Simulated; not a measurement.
# Calculated records

```json
{"subject": "Simulated STM of W(110)-(2x1) missing row", "lattice_ang": [[5.4733, 0.0, 0.0], [0.9122, 2.5801, 0.0], [0.0, 0.0, 23.7034]], "atoms": [["W", 0.0, 0.0, 0.3586], ["W", 0.5, 0.0, 0.3586], ["W", 0.25, 0.5, 0.4529], ["W", 0.75, 0.5, 0.4529], ["W", 0.9968, 0.9982, 0.5492], ["W", 0.5032, 0.0018, 0.5492], ["W", 0.25, 0.5, 0.6323]], "method": "plane-wave DFT, PBE, built-in PAW; Tersoff-Hamann images (and 3 further levels or steps)", "program": "unnamed code", "settings_of_one_run": "cutoff 420 eV, 12×24×1 k-mesh, Fermi-Dirac occupations, smearing width 0.05 eV, surface W(110)-(2x1) missing row, biases (-0.2, -0.7, -1.5, 0.2, 0.7, 1.5) V, heights (2.5, 4) Å, PAW set soft 2", "cost": "6 runs, 12 min in all on 4 threads of Arm Neoverse V1, shared host (the runs of this entry)", "notes": "The program’s warnings: xc potential rough in thin density. The in-plane cell was held at the value typed in, not relaxed. Spin-orbit coupling is left out, which matters for the bands of elements this heavy.", "results": {"work_function": "3.77 eV", "filled_states_sample_bias_minus_0p2_v_setpoint_the_mean_density_at_4_a": "corrugation 0.67 Å, highest 1.4 Å off the nearest upper atom (W)", "filled_states_sample_bias_minus_0p7_v_setpoint_the_mean_density_at_4_a": "corrugation 0.64 Å, highest 1.4 Å off the nearest upper atom (W)", "filled_states_sample_bias_minus_1p5_v_setpoint_the_mean_density_at_4_a": "corrugation 0.63 Å, highest 1.4 Å off the nearest upper atom (W)", "empty_states_sample_bias_plus_0p2_v_setpoint_the_mean_density_at_4_a": "corrugation 0.57 Å, highest 1.4 Å off the nearest upper atom (W)", "empty_states_sample_bias_plus_0p7_v_setpoint_the_mean_density_at_4_a": "corrugation 0.64 Å, highest 1.4 Å off the nearest upper atom (W)", "empty_states_sample_bias_plus_1p5_v_setpoint_the_mean_density_at_4_a": "corrugation 0.59 Å, highest 1.4 Å off the nearest upper atom (W)"}}
```

[Logs are printed without paths, hosts, clocks, repeated set-up lines and the standing remarks that a program may print on its own settings, such as how far it seeks lower states.]

[Hosts, paths, dates, database ids (printed as entryN), source tags and the programs' standing remarks are cut or masked in the printed files.]
